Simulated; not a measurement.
# Simulated STM of Cu(111)-(2x2)-Cs, hcp site

Aim: Tersoff-Hamann images and vacuum spectra of Cu(111)-(2x2)-Cs, hcp site.

Program: an electronic-structure code. Level of theory: plane-wave DFT, PBE, built-in PAW, in the first sound run; inputs show where later runs differ. Results are calculated unless marked as measured.

## (1) Starting point

The cell holds 17 atoms: 16 Cu and 1 Cs. Its edges and angles: a = 5.105 Å, b = 5.105 Å, c = 26.793 Å, α = 90.0°, β = 90.0°, γ = 60.0°. Vacuum lies along c.

## (2) Relaxing the slab

The structure is relaxed first, because levels and dipoles at a surface follow the positions of the outer atoms.

Input file input.yaml:

```yaml
crystal:
  lattice:
    - [5.1053109602, 0.0, 0.0]
    - [2.5526554801, 4.4213289857, 0.0]
    - [0.0, 0.0, 26.792631004]
  atoms:
    - { symbol: Cu, position: [0.0, 0.0, 0.3172514114] }
    - { symbol: Cu, position: [0.0, 0.5, 0.3172514114] }
    - { symbol: Cu, position: [0.5, 0.0, 0.3172514114] }
    - { symbol: Cu, position: [0.5, 0.5, 0.3172514114] }
    - { symbol: Cu, position: [0.16666667, 0.16666667, 0.395042744] }
    - { symbol: Cu, position: [0.16666667, 0.66666667, 0.395042744] }
    - { symbol: Cu, position: [0.66666667, 0.16666667, 0.395042744] }
    - { symbol: Cu, position: [0.66666667, 0.66666667, 0.395042744] }
    - { symbol: Cu, position: [0.33333333, 0.33333333, 0.4728340767] }
    - { symbol: Cu, position: [0.33333333, 0.83333333, 0.4728340767] }
    - { symbol: Cu, position: [0.83333333, 0.33333333, 0.4728340767] }
    - { symbol: Cu, position: [0.83333333, 0.83333333, 0.4728340767] }
    - { symbol: Cu, position: [0.0, 0.0, 0.5506254094] }
    - { symbol: Cu, position: [0.0, 0.5, 0.5506254094] }
    - { symbol: Cu, position: [0.5, 0.0, 0.5506254094] }
    - { symbol: Cu, position: [0.5, 0.5, 0.5506254094] }
    - { symbol: Cs, position: [0.3333333333, 0.3333333333, 0.6827485886] }
kpoints:
  mp_grid: { grid: [6, 6, 1] }
hamiltonian:
  xc: pbe
scf:
  occupations: { method: fermi_dirac, width: 0.1 }
  convergence: { dr2_threshold: 1.0e-08 }
efield:
  axis: 3
  dipole_correction: true
  ramp_position: 0.97
  ramp_width: 0.06
relax:
  f_tol: 0.015
  max_steps: 90
  constraints: [{ sites: [0, 1, 2, 3, 4, 5, 6, 7] }]
output:
  write_potential: true
  write_density: true
  volumetric_format: npy
```

Run with:

```console
$ dft run input.yaml --threads 4 --pin off --max-ram 12288MiB --backend cpu --events-out ev --progress --plain --runs-dir out
```

Numbers of over 12 decimals in the logs are rounded to 6 here.

Output:

```text
Engine: dft, aarch64-unknown-linux-gnu
Pseudopotentials: kind: paw
Pseudopotential: Cu, paw, valence charge 19, recommended cutoff 420 eV (normal), Cu.paw
Pseudopotential: Cs, paw, valence charge 9, recommended cutoff 420 eV (normal), Cs.paw
Functional definition: PBE
  parameter kappa = 0.804
  parameter beta = 0.066725
  exchange = pbe_x(kappa = kappa, mu = beta*pi^2/3)
  correlation = pbe_c(beta = beta)
Crystal: 17 atoms, lattice volume = 604.770 Å³
Basis set: ecut = 420 eV, 11903 PW (Γ), exchange–correlation on 72×72×360 points (8 copies of the dense FFT grid, shifted against one another)
Bands: 188, of which v1, the nominal top of the filled ones, is band 157 counted from 1 (156 counted from 0)
Symmetry: 6 space group operations
Space group: P3m1 (ITA 156), of the structure as read, at distance tolerance 8.5e-5 Å
k-points: 7 of 36 (time reversal used)
Non-local potential: Cu, projectors of the file, l = 0: 3, l = 1: 2, l = 2: 3, l = 3: 1
Non-local potential: Cs, projectors of the file, l = 0: 3, l = 1: 2, l = 2: 2, l = 3: 2
PAW form: soft (Blöchl's): semilocal exchange-correlation on the pseudo side does not see the compensation charge
PAW one-centre angular grid: Cu, 590 points (default); XC on 64 Gauss nodes
PAW one-centre angular grid: Cs, 194 points (default); XC on 64 Gauss nodes
Initial density: superposition of atomic densities (neutral atoms: chi_scale 0, normalization atom), corrected by the library's trained network
Initial wavefunctions: pseudopotential atomic-orbital guess
Functional: x = pbe(κ = 0.804, μ = 0.219515), c = pbe(β = 0.066725)
SCF iter   1: F=—  HF=-111670.695757 eV  |F-HF|=—  |Δ(HF+E_count)|=         —  Δρ=2.46e-3  dr2=5.69e-1  ethr=1.77e-3  p=0.316 e·Å  D=9.46e-2 V/Å  ΔV_dip=-2.53 eV  dr2_dipole=3.12e-1  V_vac-E_F(+/−)=2.20/4.73 eV  ⟨swp⟩=7.3  Hψ=5398  notcnv=0  defer=72
efield: sawtooth ramp at fractional position 0.9700 (set: `efield.ramp_position`, or a place that a band, a saddle search or an elastic batch's reference lends), width 0.0600; the density the first Hamiltonian is built on has a dipole p = 0.316 e·Å; the dipole correction subtracts the counter field D = 9.46e-2 V/Å, which shifts the + side's vacuum level by -2.53 eV against the − side's; the planar-averaged density in the ramp window peaks in size at 6.2e-5 e/Å³
preconditioner: auto → LDOS  [metal: Δε(μ)=0.222 eV  Ē_g=7.288 eV  σ=0.100 eV  W_gap=0.50  n_scr=122 (ndim 8)  ℏωp=20.5 eV  f_vac=0.588  D(μ)=6.08/eV (n_scr^D=10)  β→1.0]
SCF iter   2: F=—  HF=-111670.702638 eV  |F-HF|=—  |Δ(HF+E_count)|=   6.88e-3  Δρ=1.96e-3  dr2=1.03e-1  ethr=1.82e-4  p=0.310 e·Å  D=9.28e-2 V/Å  ΔV_dip=-2.49 eV  dr2_dipole=2.53e-2  V_vac-E_F(+/−)=2.23/4.71 eV  ⟨swp⟩=2.0  Hψ=1657  notcnv=0  defer=103
SCF iter   3: F=—  HF=-111670.701957 eV  |F-HF|=—  |Δ(HF+E_count)|=   6.80e-4  Δρ=1.64e-3  dr2=1.08e-2  ethr=3.28e-5  p=0.311 e·Å  D=9.31e-2 V/Å  ΔV_dip=-2.49 eV  dr2_dipole=3.14e-4  V_vac-E_F(+/−)=2.21/4.71 eV  ⟨swp⟩=2.0  Hψ=1935  notcnv=0  defer=103
SCF iter   4: F=—  HF=-111670.700073 eV  |F-HF|=—  |Δ(HF+E_count)|=   1.88e-3  Δρ=9.71e-4  dr2=5.79e-3  ethr=3.47e-6  p=0.313 e·Å  D=9.37e-2 V/Å  ΔV_dip=-2.51 eV  dr2_dipole=6.03e-4  V_vac-E_F(+/−)=2.20/4.71 eV  ⟨swp⟩=2.7  Hψ=2366  notcnv=0  defer=103
SCF iter   5: F=—  HF=-111670.699586 eV  |F-HF|=—  |Δ(HF+E_count)|=   4.87e-4  Δρ=2.45e-4  dr2=8.91e-4  ethr=1.85e-6  p=0.315 e·Å  D=9.43e-2 V/Å  ΔV_dip=-2.53 eV  dr2_dipole=1.99e-4  V_vac-E_F(+/−)=2.20/4.72 eV  ⟨swp⟩=2.0  Hψ=1791  notcnv=0  defer=103
SCF iter   6: F=—  HF=-111670.699600 eV  |F-HF|=—  |Δ(HF+E_count)|=   1.42e-5  Δρ=1.38e-4  dr2=1.78e-4  ethr=2.85e-7  p=0.316 e·Å  D=9.47e-2 V/Å  ΔV_dip=-2.54 eV  dr2_dipole=3.66e-5  V_vac-E_F(+/−)=2.19/4.72 eV  ⟨swp⟩=2.0  Hψ=1773  notcnv=0  defer=103
SCF iter   7: F=—  HF=-111670.699653 eV  |F-HF|=—  |Δ(HF+E_count)|=   5.28e-5  Δρ=4.39e-5  dr2=2.15e-5  ethr=5.68e-8  p=0.317 e·Å  D=9.49e-2 V/Å  ΔV_dip=-2.54 eV  dr2_dipole=2.65e-7  V_vac-E_F(+/−)=2.18/4.73 eV  ⟨swp⟩=2.1  Hψ=1827  notcnv=0  defer=103
SCF iter   8: F=—  HF=-111670.699403 eV  |F-HF|=—  |Δ(HF+E_count)|=   2.50e-4  Δρ=4.70e-5  dr2=1.41e-5  ethr=6.87e-9  p=0.318 e·Å  D=9.52e-2 V/Å  ΔV_dip=-2.55 eV  dr2_dipole=4.92e-7  V_vac-E_F(+/−)=2.18/4.73 eV  ⟨swp⟩=2.7  Hψ=1994  notcnv=0  defer=97
SCF iter   9: F=—  HF=-111670.699403 eV  |F-HF|=—  |Δ(HF+E_count)|=   4.18e-7  Δρ=2.70e-5  dr2=4.06e-6  ethr=4.52e-9  p=0.319 e·Å  D=9.53e-2 V/Å  ΔV_dip=-2.55 eV  dr2_dipole=5.60e-7  V_vac-E_F(+/−)=2.18/4.73 eV  ⟨swp⟩=2.4  Hψ=1843  notcnv=0  defer=97
SCF iter  10: F=—  HF=-111670.699403 eV  |F-HF|=—  |Δ(HF+E_count)|=   2.65e-8  Δρ=8.21e-6  dr2=9.17e-7  ethr=1.30e-9  p=0.319 e·Å  D=9.54e-2 V/Å  ΔV_dip=-2.56 eV  dr2_dipole=3.65e-8  V_vac-E_F(+/−)=2.17/4.73 eV  ⟨swp⟩=2.6  Hψ=1846  notcnv=0  defer=97
SCF iter  11: F=—  HF=-111670.699403 eV  |F-HF|=—  |Δ(HF+E_count)|=   7.72e-7  Δρ=4.33e-6  dr2=2.88e-7  ethr=2.93e-10  p=0.319 e·Å  D=9.54e-2 V/Å  ΔV_dip=-2.56 eV  dr2_dipole=3.50e-8  V_vac-E_F(+/−)=2.17/4.73 eV  ⟨swp⟩=2.7  Hψ=1949  notcnv=0  defer=97
SCF iter  12: F=—  HF=-111670.699404 eV  |F-HF|=—  |Δ(HF+E_count)|=   4.26e-7  Δρ=9.79e-6  dr2=4.21e-7  ethr=9.20e-11  p=0.319 e·Å  D=9.55e-2 V/Å  ΔV_dip=-2.56 eV  dr2_dipole=1.27e-8  V_vac-E_F(+/−)=2.17/4.73 eV  ⟨swp⟩=2.7  Hψ=2290  notcnv=0  defer=97
SCF iter  13: F=—  HF=-111670.699404 eV  |F-HF|=—  |Δ(HF+E_count)|=   3.57e-8  Δρ=3.03e-6  dr2=6.32e-8  ethr=9.20e-11  p=0.319 e·Å  D=9.55e-2 V/Å  ΔV_dip=-2.56 eV  dr2_dipole=1.09e-8  V_vac-E_F(+/−)=2.17/4.73 eV  ⟨swp⟩=2.4  Hψ=2244  notcnv=0  defer=97
SCF iter  14: F=—  HF=-111670.699404 eV  |F-HF|=—  |Δ(HF+E_count)|=   8.64e-9  Δρ=1.27e-6  dr2=1.56e-8  ethr=2.02e-11  p=0.319 e·Å  D=9.55e-2 V/Å  ΔV_dip=-2.56 eV  dr2_dipole=3.87e-9  V_vac-E_F(+/−)=2.17/4.73 eV  ⟨swp⟩=2.6  Hψ=1816  notcnv=0  defer=97
SCF iter  15: F=-111670.699404 eV  HF=-111670.699404 eV  |F-HF|=4.13e-9  |Δ(HF+E_count)|=   1.25e-8  Δρ=9.78e-7  dr2=6.98e-9  ethr=3.19e-12  p=0.319 e·Å  D=9.55e-2 V/Å  ΔV_dip=-2.56 eV  dr2_dipole=1.90e-9  V_vac-E_F(+/−)=2.17/4.73 eV  ⟨swp⟩=8.9  Hψ=8385  notcnv=0
WARN: efield: at this solve's end the planar-averaged density reaches 4.10e-5 e/Å³ inside the ramp window [0.9327, 0.0673] (bound 1e-5 e/Å³), and -2.56e-5 e/Å³ on another of its planes; by the running means of the window's planes the mean density over a ramp is at most 1.74e-5 e/Å³, which is held to the bound (the quickstart, § The vacuum guard, A window that rings); the window's nearer edge stands 6.70 Å from this s [...]
SCF 1 converged in 15 iterations: F = -111670.699404 eV  dr2 = 6.98e-9
[...]
SCF iter   4: F=—  HF=-111670.804495 eV  |F-HF|=—  |Δ(HF+E_count)|=   1.24e-4  Δρ=7.95e-5  dr2=3.86e-5  ethr=1.28e-7  p=0.347 e·Å  D=1.04e-1 V/Å  ΔV_dip=-2.78 eV  dr2_dipole=4.47e-6  V_vac-E_F(+/−)=1.98/4.76 eV  ⟨swp⟩=2.0  Hψ=2013  notcnv=0  defer=99
SCF iter   5: F=—  HF=-111670.804357 eV  |F-HF|=—  |Δ(HF+E_count)|=   1.38e-4  Δρ=3.37e-5  dr2=6.67e-6  ethr=1.23e-8  p=0.347 e·Å  D=1.04e-1 V/Å  ΔV_dip=-2.78 eV  dr2_dipole=1.45e-6  V_vac-E_F(+/−)=1.98/4.76 eV  ⟨swp⟩=2.0  Hψ=1828  notcnv=0  defer=99
SCF iter   6: F=—  HF=-111670.804221 eV  |F-HF|=—  |Δ(HF+E_count)|=   1.36e-4  Δρ=2.02e-5  dr2=2.21e-6  ethr=2.13e-9  p=0.347 e·Å  D=1.04e-1 V/Å  ΔV_dip=-2.78 eV  dr2_dipole=4.74e-7  V_vac-E_F(+/−)=1.98/4.76 eV  ⟨swp⟩=2.0  Hψ=1960  notcnv=0  defer=99
SCF iter   7: F=—  HF=-111670.804221 eV  |F-HF|=—  |Δ(HF+E_count)|=   1.34e-7  Δρ=5.60e-6  dr2=1.81e-7  ethr=7.07e-10  p=0.346 e·Å  D=1.04e-1 V/Å  ΔV_dip=-2.78 eV  dr2_dipole=4.20e-8  V_vac-E_F(+/−)=1.98/4.76 eV  ⟨swp⟩=2.0  Hψ=1808  notcnv=0  defer=99
SCF iter   8: F=—  HF=-111670.804221 eV  |F-HF|=—  |Δ(HF+E_count)|=   2.99e-8  Δρ=2.36e-6  dr2=3.91e-8  ethr=5.79e-11  p=0.346 e·Å  D=1.04e-1 V/Å  ΔV_dip=-2.78 eV  dr2_dipole=2.28e-9  V_vac-E_F(+/−)=1.98/4.76 eV  ⟨swp⟩=2.3  Hψ=2077  notcnv=0  defer=99
SCF iter   9: F=—  HF=-111670.804221 eV  |F-HF|=—  |Δ(HF+E_count)|=   4.45e-8  Δρ=1.24e-6  dr2=1.33e-8  ethr=3.19e-12  p=0.346 e·Å  D=1.04e-1 V/Å  ΔV_dip=-2.78 eV  dr2_dipole=1.25e-9  V_vac-E_F(+/−)=1.98/4.76 eV  ⟨swp⟩=9.1  Hψ=8830  notcnv=0
SCF iter  10: F=-111670.804221 eV  HF=-111670.804221 eV  |F-HF|=2.82e-9  |Δ(HF+E_count)|=   2.42e-8  Δρ=4.61e-7  dr2=1.45e-9  ethr=3.19e-12  p=0.346 e·Å  D=1.04e-1 V/Å  ΔV_dip=-2.78 eV  dr2_dipole=2.49e-10  V_vac-E_F(+/−)=1.98/4.76 eV  ⟨swp⟩=8.3  Hψ=7999  notcnv=0
WARN: efield: at this solve's end the planar-averaged density reaches 3.57e-5 e/Å³ inside the ramp window [0.9327, 0.0673] (bound 1e-5 e/Å³), and -2.52e-5 e/Å³ on another of its planes; by the running means of the window's planes the mean density over a ramp is at most 1.23e-5 e/Å³, which is held to the bound (the quickstart, § The vacuum guard, A window that rings); the window's nearer edge stands 6.70 Å from this s [...]
SCF 5 converged in 10 iterations: F = -111670.804221 eV  dr2 = 1.45e-9
relax step   5: F+E_penalty+E_count = -111670.80422138 eV  Δ(F+E_penalty+E_count) = -5.507e-4 eV  max|allowed force component| = 6.655e-3 eV/Å  Δτ_max = 0.0085 Å  (10 SCF iters, accepted)
NSCF: frozen V_eff on 7 k-points
the band table was solved once a step of the walk had ended and its energy, with any forces and stress, was formed, with the checks that follow a solve (5766 applications of the Hamiltonian). They found nothing against the state; the energy, forces and stress were not computed again (output.eigenvalues in the input reference)
WARN: The output density's exchange-correlation potential varies sharply where the density is thin. Do not read a vacuum level from v_tot or v_xc, or from such a field of the output density. On a cell that repeats whose density bears no net charge and no dipole along the vacuum's axis use v_es (v_loc + v_h of the components); under efield.dipole_correction with no amplitude use v_es + v_field, which holds any externa [...]
SCF converged after 10 iterations
Free energy (F): -111670.804221 eV
Harris-Foulkes:  -111670.804221 eV  (|F-HF|=2.82e-9)
Internal energy: -111670.602945 eV  (E = F + TS)
E sigma→0 (E₀):  -111670.703583 eV
Entropy (-TS):   -0.201276 eV (-11.840 meV/atom)
Fermi energy:    3.929285 eV
Dipole field:    D = 0.103641 V/Å  (p = 0.346387 e·Å, saw-weighted, corrected)
Work function:   Φ+ = 1.9782 eV   Φ− = 4.7552 eV
Levels:          The Fermi level and band energies are counted from a zero that moves with the ramp; work functions are not
Vacuum region:   at the solve's end the planar-averaged density reaches 3.57e-5 e/Å³ inside the ramp window [0.9327, 0.0673] (bound 1e-5 e/Å³), and -2.52e-5 e/Å³ on another of its planes; by the running means of the window's planes the mean density over a ramp is at most 1.23e-5 e/Å³, which is held to the bound (the quickstart, § The vacuum guard, A window that rings)
--- Per-component energies (eV) ---
  E_band       = -9705.651625
  E_kinetic    = 4936.789706
  E_local      = -867414.230114  (includes V_loc(G=0)·N_el)
  E_nonlocal   = 6280.441151
  E_hartree    = 427839.305015
  E_xc         = -1599.309555
  E_vxc        = -1964.653993  (∫ρ·V_xc dr)
  E_paw        = -31685.713973  (= ΣΔE_a)
  E_vpaw       = -7274.366296  (= ΣTr[D̂ρ^β])
  E_aug_tail   = 0.004347  (compensation charges beyond the density's cutoff)
  E_efield     = 0.017950  (sawtooth field / dipole correction)
  E_vefield    = 51.717335  (∫n·V_field dr)
  E_ewald      = 349972.092527
  E_smearing   = -0.201276  (= −TS)
  E_closure    = 0.000000  (closes the sum)
  Σ components = -111670.804221   (vs F -111670.804221, Δ=0.00e0)
--- Forces (eV/Å), atoms counted from 1 ---
  atom   1  Cu     0.00000000    -0.00000000     0.01039813
  atom   2  Cu     0.00455998    -0.00263270     0.01392418
  atom   3  Cu    -0.00000000     0.00526541     0.01392418
  atom   4  Cu    -0.00455998    -0.00263270     0.01392418
  atom   5  Cu    -0.00163279    -0.00094269    -0.01696453
  atom   6  Cu     0.00000000     0.00188539    -0.01696453
  atom   7  Cu     0.00163279    -0.00094269    -0.01696453
  atom   8  Cu     0.00000000    -0.00000000     0.00431580
  atom   9  Cu     0.00000000     0.00000000    -0.00062464
  atom  10  Cu    -0.00001038     0.00000600    -0.00009073
  atom  11  Cu     0.00000000    -0.00001199    -0.00009073
  atom  12  Cu     0.00001038     0.00000600    -0.00009073
  atom  13  Cu     0.00000000     0.00000000     0.00476160
  atom  14  Cu    -0.00170647     0.00098523    -0.00539545
  atom  15  Cu     0.00000000    -0.00197046    -0.00539545
  atom  16  Cu     0.00170647     0.00098523    -0.00539545
  atom  17  Cs     0.00000000     0.00000000     0.00665545
  max |Σ_I F_I| component: 7.33e-5 eV/Å
--- Band table (eV; the first three rows and the last of 7) ---
  k-point 0: bands = [... 153 lower, 3.5640, 3.5955, 3.5955, 3.9601, 4.5218, 4.5795, 4.5795, 5.0159, ... 27 higher]
  k-point 1: bands = [... 153 lower, 3.1979, 3.6575, 3.6799, 3.6828, 4.2256, 4.3189, 4.3293, 4.4828, ... 27 higher]
  k-point 2: bands = [... 153 lower, 3.3437, 3.5112, 3.7316, 3.7372, 4.2639, 4.2838, 4.3955, 5.0470, ... 27 higher]
  k-point 6: bands = [... 153 lower, 2.2521, 3.0845, 3.0944, 3.1278, 4.8703, 4.9053, 5.0502, 5.4476, ... 27 higher]
--- Relaxed structure (5 steps of the walk, 5 accepted, 0 SCFs on fresh bases) ---
  F+E_penalty+E_count = -111670.80422138 eV   max|allowed force component| = 6.655e-3 eV/Å
  atoms:
    - { symbol: Cu, position: [1.5238355240040247e-17, 1.5238355240040244e-17, 0.3172514114] }
    - { symbol: Cu, position: [0.0, 0.5, 0.3172514114] }
    - { symbol: Cu, position: [0.5, 1.5238355240040244e-17, 0.3172514114] }
    - { symbol: Cu, position: [0.500000, 0.5, 0.3172514114] }
    - { symbol: Cu, position: [0.166667, 0.166667, 0.395042744] }
    - { symbol: Cu, position: [0.166667, 0.666667, 0.395042744] }
    - { symbol: Cu, position: [0.666667, 0.166667, 0.395042744] }
    - { symbol: Cu, position: [0.666667, 0.666667, 0.395042744] }
    - { symbol: Cu, position: [0.333333, 0.333333, 0.472490] }
    - { symbol: Cu, position: [0.332292, 0.833854, 0.472580] }
    - { symbol: Cu, position: [0.833854, 0.332292, 0.472580] }
    - { symbol: Cu, position: [0.833854, 0.833854, 0.472580] }
    - { symbol: Cu, position: [1.587837133529009e-17, 1.5238355240040244e-17, 0.552273] }
    - { symbol: Cu, position: [-0.00183328, 0.500917, 0.550063] }
    - { symbol: Cu, position: [0.500917, -0.00183328, 0.550063] }
    - { symbol: Cu, position: [0.500917, 0.500917, 0.550063] }
    - { symbol: Cs, position: [0.333333, 0.333333, 0.665859] }
```

The job ended after 3 min (4 threads of Arm Neoverse V1, shared host; peak memory 2.6 GiB; 12 min of CPU time).

Relaxation path:

| step | energy less that of the first step (eV) | largest force component (eV/Å) |
| --- | --- | --- |
| 1 | 0.0000 | 0.3781 |
| 2 | -0.0240 | 0.3510 |
| 3 | -0.0846 | 0.1989 |
| 4 | -0.1043 | 0.0291 |
| 5 | -0.1048 | 0.0067 |

Forces are held to the 6 operations that the run works with; a distortion that breaks them can't arise in this run.

The atoms that moved most (Å):

```csv
atom,dx,dy,dz,length
Cs17,0.000,0.000,-0.453,0.453
Cu13,0.000,0.000,0.044,0.044
Cu16,0.007,0.004,-0.015,0.017
Cu14,-0.007,0.004,-0.015,0.017
Cu15,0.000,-0.008,-0.015,0.017
Cu9,0.000,0.000,-0.009,0.009
Cu12,0.004,0.002,-0.007,0.008
Cu10,-0.004,0.002,-0.007,0.008
```

This step gave:

* energy at zero smearing: -111670.7036 eV
* work function, upper face: 1.978 eV
* work function, lower face: 4.755 eV
* dipole along the normal: 0.3464 e·Å
* step between the vacuum levels: -2.777 eV

The relaxation took 5 steps and lowered the energy by 0.10 eV; the largest force on the free atoms ends at 0.0067 eV/Å.

The work function of the upper face is 1.98 eV.

(Part 1 of 3 ends here.)

[Logs are printed without paths, hosts, clocks, repeated set-up lines and the standing remarks that a program may print on its own settings, such as how far it seeks lower states.]

[Hosts, paths, dates, database ids (printed as entryN), source tags and the programs' standing remarks are cut or masked in the printed files.]
